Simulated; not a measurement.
## TiS2 monolayer (1T): optical mode 4 A2u against strain, fitted and tested on a withheld row

System: TiS2 monolayer (1T), 1 Ti and 2 S in the cell. From the study “TiS2 monolayer (1T): modes against biaxial strain in the plane of the sheet”.

Method: DFT LDA, scalar-relativistic, plane waves, PAW; PAW set soft_1. Settings shared by all rows: cutoff 420 eV, 15×15×1 k-mesh. These are harmonic frequencies at zero temperature: anharmonic shifts, linewidths and thermal expansion are left out. The starting cell was built on a prototype and not taken from a measurement. The PAW files were made for PBE; the program adapts parts of them to the functional of the run, but their partial waves stay those of PBE, an approximation that was not tested in this session. Only the zone centre was solved, so an instability at another wavevector cannot show here.

Optical modes are counted from below at rest and tracked from member to member by their patterns, and modes that stay within 0.3 cm⁻¹ of each other stand once; labels, where given, are those at rest; the cell is clamped and the atoms are relaxed.

Computed values, one withheld:

| strain (%) | optical mode 4 A2u (cm⁻¹) |
| --- | --- |
| -3 | 410.87 |
| -2 | 404.20 |
| -1 | 397.07 |
| 0 | 389.23 |
| 1 | 380.63 |
| 2 | 371.77 |
| 3 | ? |
| 4 | 353.84 |
| 5 | 343.88 |

**Question.** Choose a law, fit it, and give the withheld optical mode 4 A2u (strain = 3 %).

**Law.** A mode that keeps its pattern shifts smoothly with strain, linearly at first; a cubic holds the slope and its change. In symbols, ω = c0 + c1 x + c2 x² + c3 x³, x in %, with optical mode 4 A2u in cm⁻¹.

**Fit.** Least squares on 8 rows gives c0 = 389.102, c1 = -8.1242, c2 = -0.24664 and c3 = 0.013703.

| strain (%) | computed | fit | computed − fit |
| --- | --- | --- | --- |
| -3 | 410.87 | 410.885 | -0.015 |
| -2 | 404.20 | 404.254 | -0.054 |
| -1 | 397.07 | 396.966 | 0.104 |
| 0 | 389.23 | 389.102 | 0.128 |
| 1 | 380.63 | 380.745 | -0.115 |
| 2 | 371.77 | 371.977 | -0.207 |
| 4 | 353.84 | 353.536 | 0.304 |
| 5 | 343.88 | 344.028 | -0.148 |

At zero strain the mode shifts by -8.12 cm⁻¹, or -2.09 %, for each percent of strain.

**Prediction.** At strain = 3 % the law predicts 362.880 cm⁻¹. The computed value is 362.91 cm⁻¹, 0.030 above the prediction (under 0.1 % of it). The row lies between fitted rows, so this is an interpolation. The miss is smaller than the rms residual of the fit, 0.158.

Measured cost of this study's runs, whether or not they are used above (LDA, TiS2, 3 atoms, k-mesh 15×15×1, cutoff 420 eV), all on 4 threads of Arm Neoverse V1, shared host:

| run | runs | wall time |
| --- | --- | --- |
| cell relaxation | 2 | 13 to 15 s each |
| DFPT phonons | 9 | 61 to 72 s each |
| relaxation of atoms | 8 | 7.5 to 10 s each |

[Hosts, paths, dates, database ids (printed as entryN), source tags and the programs' standing remarks are cut or masked in the printed files.]
